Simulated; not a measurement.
**Te3As2 (quintuple layer): the gap up the ladder of methods**

Aim: the gap of Te3As2 (quintuple layer) at several levels of theory on one structure, with the time that each takes.

Program: an electronic-structure code. Level of theory: density functionals, hybrids and G0W0, plane waves, PAW. Results are calculated unless marked as measured.

## Step 1: The structure

The cell holds 5 atoms: 3 Te and 2 As. Its edges and angles: a = 4.068 Å, b = 4.068 Å, c = 37.100 Å, α = 90.0°, β = 90.0°, γ = 120.0°. Vacuum lies along c.

Coordinates:

```cif
data_structure
_symmetry_space_group_name_H-M 'P 1'
_symmetry_Int_Tables_number 1
_cell_length_a 4.0680
_cell_length_b 4.0680
_cell_length_c 37.1000
_cell_angle_alpha 90.000
_cell_angle_beta 90.000
_cell_angle_gamma 120.000
_cell_volume 531.70
loop_
_atom_site_label
_atom_site_type_symbol
_atom_site_fract_x
_atom_site_fract_y
_atom_site_fract_z
_atom_site_occupancy
Te1 Te 0.00000 0.00000 0.50000 1
As2 As 0.33333 0.66667 0.55019 1
As3 As 0.66667 0.33333 0.44981 1
Te4 Te 0.66667 0.33333 0.59348 1
Te5 Te 0.33333 0.66667 0.40652 1
```

The structure was relaxed with PBE. The runs that relaxed it are not among those shown. Spin-orbit coupling is left out unless a step names it. The Coulomb interaction is cut off across the vacuum.

The logs state that the PAW files were generated under PBE.

## Step 2: PBE on the 6×6×1 mesh

Levels along a band path and on the mesh show where this functional puts the band edges.

This step: DFT, PBE, plane waves, PAW; PAW set soft_1.

Input file input.yaml:

```yaml
crystal:
  lattice:
    - [4.0679918065, 0.0, 0.0]
    - [-2.0339959032, 3.5229842468, 0.0]
    - [0.0, 0.0, 37.1]
  atoms:
    - { symbol: Te, position: [0.0, 0.0, 0.5] }
    - { symbol: As, position: [0.3333333333, 0.6666666667, 0.5501909022] }
    - { symbol: As, position: [0.6666666667, 0.3333333333, 0.4498090978] }
    - { symbol: Te, position: [0.6666666667, 0.3333333333, 0.5934760859] }
    - { symbol: Te, position: [0.3333333333, 0.6666666667, 0.4065239141] }
  periodic: [true, true, false]
kpoints:
  mp_grid: { grid: [6, 6, 1] }
  band_path:
    path:
      - [0, 0, 0]
      - [0.5, 0, 0]
      - [0.3333333333333, 0.3333333333333, 0]
      - [0, 0, 0]
    npoints: 10
hamiltonian:
  xc: pbe
  pseudopotentials: { kind: paw, paw: { folder: soft_1 } }
scf:
  occupations: { method: fermi_dirac, width: 0.02 }
  n_extra_bands: 5
output:
  eigenvalues: true
  write_density: true
  write_potential: true
  elf: true
  volumetric_format: npy
```

The run is started by

```
$ dft run input.yaml --threads 4 --pin off --max-ram 17510MiB --backend cpu --events-out ev --progress --plain --runs-dir out
```

Numbers of over 12 decimals in the logs are rounded to 6 here.

The program printed:

```text
scf.n_extra_bands = 5 over 39 filled bands (N_el = 78.0): the run solves 44 bands
Engine: dft, aarch64-unknown-linux-gnu
Pseudopotentials: kind: paw
Pseudopotential: Te, paw, valence charge 16, recommended cutoff 420 eV (normal), soft_1/Te.paw
Pseudopotential: As, paw, valence charge 15, recommended cutoff 420 eV (normal), soft_1/As.paw
Functional definition: PBE
  parameter kappa = 0.804
  parameter beta = 0.066725
  exchange = pbe_x(kappa = kappa, mu = beta*pi^2/3)
  correlation = pbe_c(beta = beta)
Crystal: 5 atoms, lattice volume = 531.698 Å³
Basis set: ecut = 420 eV, 10407 PW (Γ)
Bands: 44, of which v1, the nominal top of the filled ones, is band 39 counted from 1 (38 counted from 0)
Symmetry: 12 space group operations
Space group: P-3m1 (ITA 164), of the structure as read, at distance tolerance 8.1e-5 Å
k-points: 7 of 36
Non-local potential: Te, projectors of the file, l = 0: 2, l = 1: 2, l = 2: 2, l = 3: 1
Non-local potential: As, projectors of the file, l = 0: 2, l = 1: 2, l = 2: 3, l = 3: 1
PAW form: soft (Blöchl's): semilocal exchange-correlation on the pseudo side does not see the compensation charge
PAW one-centre angular grid: Te, 590 points (default); XC on 64 Gauss nodes
PAW one-centre angular grid: As, 590 points (default); XC on 64 Gauss nodes
Initial density: superposition of atomic densities (neutral atoms: chi_scale 0, normalization atom)
Initial wavefunctions: pseudopotential atomic-orbital guess
Functional: x = pbe(κ = 0.804, μ = 0.219515), c = pbe(β = 0.066725)
iter 1 solved again at ethr=5.21e-4 eV; its pass at ethr=3.10e-3 eV (dr2=4.07e-1 eV) is discarded
SCF iter   1: F=—  HF=-30652.456487 eV  |F-HF|=—  |Δ(HF+E_count)|=         —  Δρ=7.77e-3  dr2=4.12e-1  ethr=5.21e-4  ⟨swp⟩=2.0  Hψ=2151  notcnv=0
preconditioner: auto → Resta (q_TF=auto, 1.981 Å⁻¹)  ε∞=2.2  [insulator: Δε(μ)=0.883 eV  Ē_g=7.665 eV  σ=0.020 eV  W_gap=1.00  n_scr=88 (ndim 8)  ℏωp=8.5 eV  f_vac=0.707  D(μ)=0.00/eV (n_scr^D=0)  ε∞_Penn≈2.2  vacuum switching on, ρ_ref=4.3e-3 e/Å³]
SCF iter   2: F=—  HF=-30652.444869 eV  |F-HF|=—  |Δ(HF+E_count)|=   1.16e-2  Δρ=4.33e-3  dr2=2.87e-1  ethr=5.21e-4  ⟨swp⟩=4.0  Hψ=465  notcnv=0
SCF iter   3: F=—  HF=-30652.456258 eV  |F-HF|=—  |Δ(HF+E_count)|=   1.14e-2  Δρ=3.25e-3  dr2=3.62e-1  ethr=3.68e-4  ⟨swp⟩=4.0  Hψ=523  notcnv=0
SCF iter   4: F=—  HF=-30652.426959 eV  |F-HF|=—  |Δ(HF+E_count)|=   2.93e-2  Δρ=9.53e-4  dr2=4.93e-3  ethr=3.68e-4  ⟨swp⟩=3.3  Hψ=461  notcnv=0  defer=6
SCF iter   5: F=—  HF=-30652.427396 eV  |F-HF|=—  |Δ(HF+E_count)|=   4.37e-4  Δρ=2.02e-4  dr2=2.10e-4  ethr=6.32e-6  ⟨swp⟩=2.9  Hψ=465  notcnv=0  defer=6
SCF iter   6: F=—  HF=-30652.427473 eV  |F-HF|=—  |Δ(HF+E_count)|=   7.69e-5  Δρ=5.22e-5  dr2=1.24e-5  ethr=2.69e-7  ⟨swp⟩=3.7  Hψ=605  notcnv=0  defer=6
SCF iter   7: F=—  HF=-30652.427451 eV  |F-HF|=—  |Δ(HF+E_count)|=   2.12e-5  Δρ=1.42e-5  dr2=1.03e-6  ethr=1.58e-8  ⟨swp⟩=3.0  Hψ=666  notcnv=0  defer=6
SCF iter   8: F=-30652.427453 eV  HF=-30652.427453 eV  |F-HF|=4.14e-8  |Δ(HF+E_count)|=   1.32e-6  Δρ=3.39e-6  dr2=6.26e-8  ethr=1.28e-10  ⟨swp⟩=9.7  Hψ=1316  notcnv=0
SCF 1 converged in 8 iterations: F = -30652.427453 eV  dr2 = 6.26e-8
[...]
NSCF: frozen V_eff on 31 k-points
WARN: The output density's exchange-correlation potential varies sharply where the density is thin. Do not read a vacuum level from v_tot or v_xc, or from such a field of the output density. On a cell that repeats whose density bears no net charge and no dipole along the vacuum's axis use v_es (v_loc + v_h of the components); under efield.dipole_correction with no amplitude use v_es + v_field, which holds any externa [...]
SCF converged after 8 iterations
Free energy (F): -30652.427453 eV
Harris-Foulkes:  -30652.427453 eV  (|F-HF|=4.14e-8)
Internal energy: -30652.427453 eV  (E = F + TS)
E sigma→0 (E₀):  -30652.427453 eV
Fermi energy:    -4.561750 eV
--- Per-component energies (eV) ---
  E_band       = -2350.977931
  E_kinetic    = 704.757602
  E_local      = -252293.746675  (includes V_loc(G=0)·N_el)
  E_nonlocal   = -588.991443
  E_hartree    = 125843.275477
  E_xc         = -505.655695
  E_vxc        = -449.648086  (∫ρ·V_xc dr)
  E_paw        = -18038.788520  (= ΣΔE_a)
  E_vpaw       = -1409.883062  (= ΣTr[D̂ρ^β])
  E_aug_tail   = 0.000256  (compensation charges beyond the density's cutoff)
  E_ewald      = 114226.721545
  E_smearing   = -0.000000  (= −TS)
  E_closure    = 0.000000  (closes the sum)
  Σ components = -30652.427453   (vs F -30652.427453, Δ=0.00e0)
--- Band table (eV; the first three rows and the last of 7) ---
  k-point 0: bands = [... 35 lower, -6.1273, -5.6531, -5.3035, -5.3035, -4.1545, -3.8460, -3.8460, -2.6363, ... 1 higher]
  k-point 1: bands = [... 35 lower, -6.6905, -5.5354, -5.1784, -5.0048, -3.8454, -3.4973, -3.3455, -2.2835, ... 1 higher]
  k-point 2: bands = [... 35 lower, -7.1146, -6.1664, -5.6087, -5.4288, -3.6901, -3.1676, -3.0231, -1.7435, ... 1 higher]
  k-point 6: bands = [... 35 lower, -7.9119, -6.4029, -5.5028, -5.5028, -3.4061, -2.7860, -2.7860, -1.4020, ... 1 higher]
```

Run time: 6.7 s. Hardware: 4 threads of Arm Neoverse V2, shared host; peak memory 0.96 GiB; 26 s of CPU time.

This step gave:

```
filled bands                    : 39
gap                             : 0.6528 eV
valence top at                  : k = (0.100, 0.100, 0.000)
conduction bottom at            : k = (0.100, 0.000, 0.000)
least direct gap                : 0.7360 eV
cell height                     : 37.1 Å
thickness between outer atoms   : 6.936 Å
ionisation potential (top face) : 4.901 eV
electron affinity (top face)    : 4.248 eV
```

Over mesh and path the gap is 0.653 eV, from k = (0.100, 0.100, 0.000) to k = (0.100, 0.000, 0.000). The least direct gap found is 0.736 eV, at k = (0.100, 0.000, 0.000). On the 6×6×1 mesh alone the same run gives 0.850 eV, so that mesh misses an edge of PBE: 0.850 − 0.653 = +0.197 eV. The program's warnings for this run: xc potential rough in thin density.

## Step 3: PBE+SOC on the 6×6×1 mesh

This run has two-component orbitals with spin-orbit coupling.

This step: DFT, PBE with spin-orbit coupling, plane waves, PAW; PAW set soft_1.

input.yaml: that of step 2 with these lines changed.

```diff
@@ -23,11 +23,10 @@
   xc: pbe
-  pseudopotentials: { kind: paw, paw: { folder: soft_1 } }
+  pseudopotentials: { kind: paw_fr, paw: { folder: soft_1 } }
 scf:
   occupations: { method: fermi_dirac, width: 0.02 }
-  n_extra_bands: 5
+  n_extra_bands: 10
+magnetization:
+  noncollinear: true
+  spin_orbit: true
 output:
   eigenvalues: true
-  write_density: true
-  write_potential: true
-  elf: true
-  volumetric_format: npy
```

The program printed:

```text
[...]
non-collinear run that drives no moment, with spin-orbit: no starting moment large enough to seed its density (crystal.atoms[].spin), no starting occupations that ask for one, no magnetisation constraint and no magnetic field, so the semilocal B_xc is pinned to zero
Crystal: 5 atoms, lattice volume = 531.698 Å³
Basis set: ecut = 420 eV, 10407 PW (Γ)
Bands: 88, of which v1, the nominal top of the filled ones, is band 78 counted from 1 (77 counted from 0)
Symmetry: 12 space group operations + 12 with time reversal
[...]
k-points: 7 of 36
Projection manifold: j_resolved (fully-relativistic pseudo-atomic orbitals)
[...]
SCF iter   1: F=—  HF=-30660.864685 eV  |F-HF|=—  |Δ(HF+E_count)|=         —  Δρ=7.68e-3  dr2=4.10e-1  dr2_m=0.00e0 (ungated)  ethr=5.23e-4  |M|=0.00e0 ∫|m|=0.00e0 μB  |m|>n=0.0e0 m-floor=0.0e0 τ_xc=0.0e0  β_m=0.30  ⟨swp⟩=2.3  Hψ=2264  notcnv=0
[...]
site 1: m = (+0.0000, +0.0000, +0.0000) μB, |m| = 0.0000 μB  (R = 1.17 Å)
  site 2: m = (+0.0000, +0.0000, +0.0000) μB, |m| = 0.0000 μB  (R = 1.17 Å)
  site 3: m = (+0.0000, +0.0000, +0.0000) μB, |m| = 0.0000 μB  (R = 1.17 Å)
  site 4: m = (+0.0000, +0.0000, +0.0000) μB, |m| = 0.0000 μB  (R = 1.17 Å)
Free energy (F): -30660.835080 eV
[...]
Internal energy: -30660.835080 eV  (E = F + TS)
E sigma→0 (E₀):  -30660.835080 eV
Entropy (-TS):   -0.000000 eV (-0.000 meV/atom)
Fermi energy:    -4.572831 eV
[...]
--- Band table (eV; the first three rows and the last of 7) ---
  k-point 0: bands = [... 74 lower, -5.3007, -5.3007, -4.9988, -4.9988, -4.2869, -4.2869, -3.9026, -3.9026, ... 6 higher]
  k-point 1: bands = [... 74 lower, -5.1748, -5.1748, -4.8946, -4.8946, -3.9198, -3.9198, -3.4636, -3.4636, ... 6 higher]
  k-point 2: bands = [... 74 lower, -5.6418, -5.6418, -5.2592, -5.2592, -3.7205, -3.7205, -3.1113, -3.1113, ... 6 higher]
  k-point 6: bands = [... 74 lower, -5.5273, -5.5273, -5.4823, -5.4823, -3.4039, -3.4039, -2.8544, -2.8544, ... 6 higher]
[key lines of the parts left out:]
SCF converged after 8 iterations
Magnetization: |M| = 0.0000 μB,  M = (+0.0000, +0.0000, +0.0000) μB
```

Run time: 91 s. Hardware: 4 threads; peak memory 3 GiB; 6 min of CPU time.

Numbers from this step:

| Item | Value |
| --- | --- |
| filled bands | 78 |
| gap | 0.5687 eV |
| valence top at | k = (0.200, 0.000, 0.000) |
| conduction bottom at | Γ |
| least direct gap | 0.6286 eV |
| cell height | 37.1 Å |
| thickness between outer atoms | 6.936 Å |
| ionisation potential (top face) | 4.856 eV |
| electron affinity (top face) | 4.287 eV |

Over mesh and path the gap is 0.569 eV, from k = (0.200, 0.000, 0.000) to k = Γ. The least direct gap found is 0.629 eV, at k = (0.100, 0.000, 0.000). PBE+SOC against PBE: 0.569 − 0.653 = −0.084 eV. Mesh, set of files and cutoff are the same, but the valence top and conduction bottom lie at other k points, so this need not be the shift of one pair of states.

## Step 4: HSE06 on the 3×3×1 mesh

HSE06 mixes in a quarter of exact exchange at short range.

This step: DFT, HSE06, plane waves, PAW; PAW set soft_1.

input.yaml, the sections that differ from step 3:

```yaml
kpoints:
  mp_grid: { grid: [3, 3, 1] }
  band_path:
    path:
      - [0.0, 0.0, 0.0]
      - [0.5, 0.0, 0.0]
      - [0.3333333333, 0.3333333333, 0.0]
      - [0.1, 0.1, 0.0]
      - [0.1, 0.0, 0.0]
    npoints: 1
hamiltonian:
  xc: hse06
  pseudopotentials: { kind: paw, paw: { folder: soft_1 } }
scf:
  occupations: { method: fixed }
  n_extra_bands: 5
  convergence: { dr2_threshold: 1.0e-10 }
# crystal, output: as in step 3
# magnetization: removed
```

The program printed:

```text
[...]
davidson cushion auto → on  (no smearing: the cushion is to keep the highest requested band from converging to the state above it; pin scf.eigensolver.cushion to override)
Crystal: 5 atoms, lattice volume = 531.698 Å³
Basis set: ecut = 420 eV, 10407 PW (Γ)
Bands: 44, of which v1, the nominal top of the filled ones, is band 39 counted from 1 (38 counted from 0)
Symmetry: 12 space group operations
[...]
k-points: 3 of 9
[...]
Internal energy: -30667.669312 eV  (E = F + TS)
E sigma→0 (E₀):  -30667.669312 eV
Fermi energy:    -5.701230 eV
[...]
--- Band table (eV) ---
  k-point 0: bands = [... 35 lower, -6.5373, -5.9004, -5.7012, -5.7012, -3.9690, -3.8239, -3.8239, -2.4417, ... 1 higher]
  k-point 1: bands = [... 35 lower, -7.6491, -6.6301, -5.9164, -5.8427, -3.5476, -3.0662, -2.8713, -1.4365, ... 1 higher]
  k-point 2: bands = [... 35 lower, -8.5665, -6.8715, -5.8652, -5.8652, -3.2574, -2.6078, -2.6078, -1.1185, ... 1 higher]
  the weakly bound empty levels are not read free of the cell's end (exact_exchange)
[key lines of the parts left out:]
Free energy (F): -30667.669312 eV
```

Wall time 87 s (4 threads); peak memory 4 GiB.

Numbers from this step:

```
gap                             : 0.9983 eV
valence top at                  : k = (0.100, 0.100, 0.000)
conduction bottom at            : k = (0.100, 0.000, 0.000)
least direct gap                : 1.072 eV
ionisation potential (top face) : 5.181 eV
electron affinity (top face)    : 4.183 eV
exact-exchange fraction         : 0.25
```

Over mesh and listed points the gap is 0.998 eV, from k = (0.100, 0.100, 0.000) to k = (0.100, 0.000, 0.000). The least direct gap found is 1.072 eV, at k = (0.100, 0.000, 0.000). On the 3×3×1 mesh alone the same run gives 1.732 eV, so that mesh misses an edge of HSE06: 1.732 − 0.998 = +0.734 eV. HSE06 against PBE: 0.998 − 0.653 = +0.345 eV. The runs also differ in mesh (6×6×1 and 3×3×1), so how much of this comes from the functional alone is not known.

## Step 5: PBE0 on the 3×3×1 mesh

PBE0 mixes in a quarter of exact exchange at all distances.

This step: DFT, PBE0, plane waves, PAW; PAW set soft_1.

input.yaml: that of step 4 with these lines changed.

```diff
@@ -23,3 +23,3 @@
 hamiltonian:
-  xc: hse06
+  xc: pbe0
   pseudopotentials: { kind: paw, paw: { folder: soft_1 } }
@@ -28,4 +28,7 @@
   n_extra_bands: 5
-  convergence: { dr2_threshold: 1.0e-10 }
 output:
   eigenvalues: true
+  write_density: true
+  write_potential: true
+  elf: true
+  volumetric_format: npy
```

The program printed:

```text
[...]
Crystal: 5 atoms, lattice volume = 531.698 Å³
Basis set: ecut = 420 eV, 10407 PW (Γ)
Bands: 44, of which v1, the nominal top of the filled ones, is band 39 counted from 1 (38 counted from 0)
Symmetry: 12 space group operations
[...]
k-points: 3 of 9
[...]
SCF iter   7: F=-30652.544418 eV  HF=-30652.544423 eV  |F-HF|=4.95e-6  |Δ(HF+E_count)|=   2.37e-5  Δρ=8.35e-5  dr2=2.34e-5  ethr=2.71e-7  ⟨swp⟩=4.0  Hψ=389  notcnv=0
[...]
Internal energy: -30664.979829 eV  (E = F + TS)
E sigma→0 (E₀):  -30664.979829 eV
Fermi energy:    -6.009277 eV
[...]
--- Band table (eV) ---
  k-point 0: bands = [... 35 lower, -6.8861, -6.2161, -6.0093, -6.0093, -3.6543, -3.5258, -3.5258, -2.0950, ... 1 higher]
  k-point 1: bands = [... 35 lower, -8.0154, -6.9545, -6.2307, -6.1563, -3.2370, -2.7539, -2.5550, -1.0791, ... 1 higher]
  k-point 2: bands = [... 35 lower, -8.9487, -7.1868, -6.1755, -6.1755, -2.9391, -2.2934, -2.2934, -0.7624, ... 1 higher]
  the weakly bound empty levels are not read free of the cell's end (exact_exchange)
[key lines of the parts left out:]
Free energy (F): -30664.979829 eV
```

Elapsed: 98 s, on 4 threads; peak memory 4 GiB.

This step gave:

* gap: 1.305 eV
* valence top at: k = (0.100, 0.100, 0.000)
* conduction bottom at: k = (0.100, 0.000, 0.000)
* least direct gap: 1.361 eV
* ionisation potential (top face): 5.344 eV
* electron affinity (top face): 4.039 eV
* exact-exchange fraction: 0.25

Over mesh and listed points the gap is 1.305 eV, from k = (0.100, 0.100, 0.000) to k = (0.100, 0.000, 0.000). The least direct gap found is 1.361 eV, at k = (0.100, 0.000, 0.000). On the 3×3×1 mesh alone the same run gives 2.355 eV, so that mesh misses an edge of PBE0: 2.355 − 1.305 = +1.050 eV. PBE0 against HSE06: 1.305 − 0.998 = +0.307 eV, with the same mesh, files and cutoff, and both edges at the same k points. The program's warnings for this run: xc potential rough in thin density.

## Step 6: G0W0@PBE, 6×6×1 mesh, 632 empty bands, screening to 65 eV, PAW set soft_1 files

G0W0 replaces the xc potential by a self-energy built once from the orbitals of the start. Levels are corrected in the window of bands that the input names, at points of the mesh.

This step: G0W0 on PBE, plane waves, PAW; PAW set soft_1.

Input file input.yaml:

```yaml
crystal:
  lattice:
    - [4.0679918065, 0.0, 0.0]
    - [-2.0339959032, 3.5229842468, 0.0]
    - [0.0, 0.0, 37.1]
  atoms:
    - { symbol: Te, position: [0.0, 0.0, 0.5] }
    - { symbol: As, position: [0.3333333333, 0.6666666667, 0.5501909022] }
    - { symbol: As, position: [0.6666666667, 0.3333333333, 0.4498090978] }
    - { symbol: Te, position: [0.6666666667, 0.3333333333, 0.5934760859] }
    - { symbol: Te, position: [0.3333333333, 0.6666666667, 0.4065239141] }
  periodic: [true, true, false]
kpoints:
  mp_grid: { grid: [6, 6, 1] }
hamiltonian:
  xc: pbe
  pseudopotentials: { kind: paw, paw: { folder: soft_1 } }
scf:
  occupations: { method: fixed }
  convergence: { dr2_threshold: 1.0e-10 }
gw:
  n_empty_bands: 632
  ecut_chi: 65.0
  qp_bands: [v2, c2]
  qp_kpoints: band_edges
  screening: { model: contour_deformation }
```

The program printed:

```text
[...]
Crystal: 5 atoms, lattice volume = 531.698 Å³
Basis set: ecut = 420 eV, 10407 PW (Γ)
Bands: 47, of which v1, the nominal top of the filled ones, is band 39 counted from 1 (38 counted from 0)
Symmetry: 12 space group operations
[...]
k-points: 7 of 36
[...]
1    41     -3.4970   -11.1648    -2.7047   -14.0396  0.6997    -3.3258    -3.3268  root
[...]
6    38     -5.5025   -14.6717     1.0127   -13.5402  0.6971    -5.6219    -5.6213  root
     6    39     -5.5025   -14.6717     1.0127   -13.5402  0.6971    -5.6219    -5.6213  root
     6    40     -3.4058    -9.6482    -3.1483   -12.9499  0.7051    -3.2515    -3.2524  root
     6    41     -2.7857   -10.2681    -3.3332   -13.7840  0.6857    -2.6012    -2.6030  root
[key lines of the parts left out:]
SCF converged after 12 iterations
Free energy (F): -30652.427453 eV
Fermi energy:    -5.004499 eV
```

Run time: 8.7 min. Hardware: 4 threads; peak memory 5.5 GiB.

This step gave:

* bands summed: 671
* plane waves in the screening matrix: 655
* G0W0 gap over the corrected points: 1.152 eV
* k of the valence top: 0, 0.1667, 0
* k of the conduction bottom: 0, 0, 0
* starting gap on the mesh: 0.8503 eV
* Z at the valence top: 0.7058
* Z at the conduction bottom: 0.7201
* least direct G0W0 gap over the corrected points: 1.421 eV

Over all 7 irreducible mesh points the G0W0 gap is 1.152 eV, from k = (0.000, 0.167, 0.000) to k = Γ. The PBE gap of this run on the mesh is 0.850 eV. The two states that bound the G0W0 gap lie that far apart at the start, so the correction of the gap is 1.152 − 0.850 = +0.302 eV.

(Continued in part 2 of 2.)

[Paths, hosts, dates, memory and timing lines, banners, echoed tables and standing remarks are left out of the program output.]

[Logs are printed without paths, hosts, clocks, repeated set-up lines and the standing remarks that a program may print on its own settings, such as how far it seeks lower states.]

[Runs of the session that timed out or met a known fault of the program may be left out.]

[Cells called generated may have been cut or substituted from an entry of the Crystallography Open Database or the Materials Project.]

[Hosts, paths, dates, database ids (printed as entryN), source tags and the programs' standing remarks are cut or masked in the printed files.]
